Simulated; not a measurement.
## Convergence of a linear-scaling basis for (5,5) carbon nanotube bundle (80 atoms)

The cell holds 80 atoms: 80 C. Its edges and angles: a = 10.081 Å, b = 10.081 Å, c = 9.840 Å, α = 90.0°, β = 90.0°, γ = 120.0°. It derives from C (graphene). graphene sheet (a = 2.46 A) rolled into an (5,5) tube of diameter 6.78 A, 4 periods, hexagonal bundle with 3.3 A between walls; not relaxed, displaced by a Gaussian of 0.02 A. The structure's axis is c.

```
method                       : Kohn-Sham DFT, PBE+D3(BJ), PAW (set soft_2), plane waves (and 4 further levels or steps)
program                      : unnamed code
settings of one run          : cutoff 420 eV, 2×2×2 k-mesh, Gaussian occupations, smearing width 0.05 eV, threads 4, repeats 1×1×1
cost                         : 12 runs, 13 min in all on 4 threads of AMD EPYC 9R45, shared host (the runs of this entry)
notes                        : The program’s warnings: xc potential rough in thin density. No gap is quoted: a carbon tube of such indices can be metallic, and the k-points needn’t hold the crossing of its bands. The geometry was built by rule, was displaced at random and isn’t relaxed at this level: its force components are 1.2 eV/Å r.m.s.
free energy per atom         : -250.8639 eV/atom
density                      : 1.842 g/cm³
pressure                     : 5.869 GPa
r.m.s. force component       : 1.184 eV/Å
wall time of the 12 DFT runs : 13 min
```

Against plane waves at 750 eV, the forces differ by 0.33 meV/Å (0.028 %) with support functions medium, and by 0.098 meV/Å in the closest run (support functions high). At 80 atoms the fastest of the runs at a preset level, support functions low, takes 1.7 times the time of plane waves, in 11 SCF cycles against 9.

[Logs are printed without paths, hosts, clocks, repeated set-up lines and the standing remarks that a program may print on its own settings, such as how far it seeks lower states.]

[Hosts, paths, dates, database ids (printed as entryN), source tags and the programs' standing remarks are cut or masked in the printed files.]
